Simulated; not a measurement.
## Cl on Cu(110): change of the work function: the clean slab

Plane-wave DFT, PBE, built-in PAW.

Input file input.yaml:

```yaml
crystal:
  lattice:
    - [3.61, 0.0, 0.0]
    - [0.0, 2.5526554801, 0.0]
    - [0.0, 0.0, 21.8289832201]
  atoms:
    - { symbol: Cu, position: [0.5, 0.5, 0.412295887] }
    - { symbol: Cu, position: [0.0, 0.0, 0.4707652957] }
    - { symbol: Cu, position: [0.5, 0.5, 0.5292347043] }
    - { symbol: Cu, position: [0.0, 0.0, 0.587704113] }
kpoints:
  mp_grid: { grid: [12, 12, 1] }
hamiltonian:
  xc: pbe
scf:
  occupations: { method: fermi_dirac, width: 0.1 }
  convergence: { dr2_threshold: 1.0e-08 }
efield:
  axis: 3
  dipole_correction: true
  ramp_position: 0.97
  ramp_width: 0.06
relax:
  f_tol: 0.02
  max_steps: 60
  constraints: [{ sites: [0, 1] }]
output:
  write_potential: true
  write_density: true
  volumetric_format: npy
```

The run is started by

```
> dft run input.yaml --threads 4 --pin off --max-ram 16384MiB --backend cpu --events-out ev --progress --plain --runs-dir out
```

Before running it: what should come out for the work function, upper face; and electron's electrostatic potential energy less the Fermi level against z?

In the vacuum the potential turns flat, and its height over the Fermi level, 4.43 eV, is the work function of the face beside that plateau.

Forces are held to the 4 operations that the run works with; a distortion that breaks them can't arise in this run.

Step by step:

| step | energy less that of the first step (eV) | largest force component (eV/Å) |
| --- | --- | --- |
| 1 | 0.0000 | 0.4337 |
| 2 | -0.0113 | 0.3031 |
| 3 | -0.0216 | 0.0062 |

The atoms that moved most (Å):

| atom | dx | dy | dz | length |
| --- | --- | --- | --- | --- |
| Cu3 | 0.000 | 0.000 | 0.076 | 0.076 |
| Cu4 | 0.000 | 0.000 | -0.034 | 0.034 |

This step gave:

```
work function, upper face : 4.434 eV
dipole along the normal   : -3.62e-4 e·Å
```

Running mean over 1.276 Å of the planar mean; the ramp of the sawtooth is left out. The electron's electrostatic potential energy less the Fermi level by z:

z (Å), electron's electrostatic potential energy less the Fermi level (eV) and a bar from the least value:
```
     2.91       4.43 ##############################
     3.35       4.43 ##############################
     3.78       4.43 ##############################
     4.22       4.43 ##############################
     4.66       4.43 ##############################
     5.09       4.42 ##############################
     5.53       4.42 ##############################
     5.97       4.41 ##############################
     6.40       4.37 ##############################
     6.84       4.26 ##############################
     7.28       3.93 #############################
     7.71       2.84 ###########################
     8.15      -0.36 ####################
     8.59      -4.66 ###########
     9.02      -7.63 ####
     9.46      -8.48 ##
     9.90      -8.65 ##
    10.33      -8.48 ##
    10.77      -8.18 ###
    11.06      -8.21 ###
    11.50      -8.77 ##
    11.93      -9.61 
    12.37      -9.54 
    12.81      -8.07 ###
    13.24      -4.48 ###########
    13.68      -0.07 ####################
    14.12       2.99 ###########################
    14.55       3.97 #############################
    14.99       4.27 ##############################
    15.43       4.38 ##############################
    15.86       4.41 ##############################
    16.30       4.43 ##############################
    16.74       4.43 ##############################
    17.17       4.43 ##############################
    17.61       4.43 ##############################
    18.05       4.43 ##############################
    18.48       4.43 ##############################
    18.92       4.43 ##############################
```

Measured cost of this study's runs, whether or not they are used above (PBE, cutoff 420 eV), all on 4 threads of Arm Neoverse V1, shared host:

| run | formula | atoms | k-mesh | wall time |
| --- | --- | --- | --- | --- |
| relaxation of atoms | Cu | 4 | 12×12×1 | 37 s |
| relaxation of atoms | Cu36Cl | 37 | 4×4×1 | 57 min |
| relaxation of atoms and DOS | Cu16Cl | 17 | 6×6×1 | 12 min |
| relaxation of atoms and DOS | Cu8Cl | 18 | 6×6×1 | 12 min |
| relaxation of atoms | Cu4Cl | 5 | 12×12×1 | 85 s |

[Logs are printed without paths, hosts, clocks, repeated set-up lines and the standing remarks that a program may print on its own settings, such as how far it seeks lower states.]

[Hosts, paths, dates, database ids (printed as entryN), source tags and the programs' standing remarks are cut or masked in the printed files.]

[Maps of the electrostatic potential energy from the program leave out the sawtooth potential of an applied field or a dipole correction, so their vacuum need not be flat; planar profiles and work functions include it.]
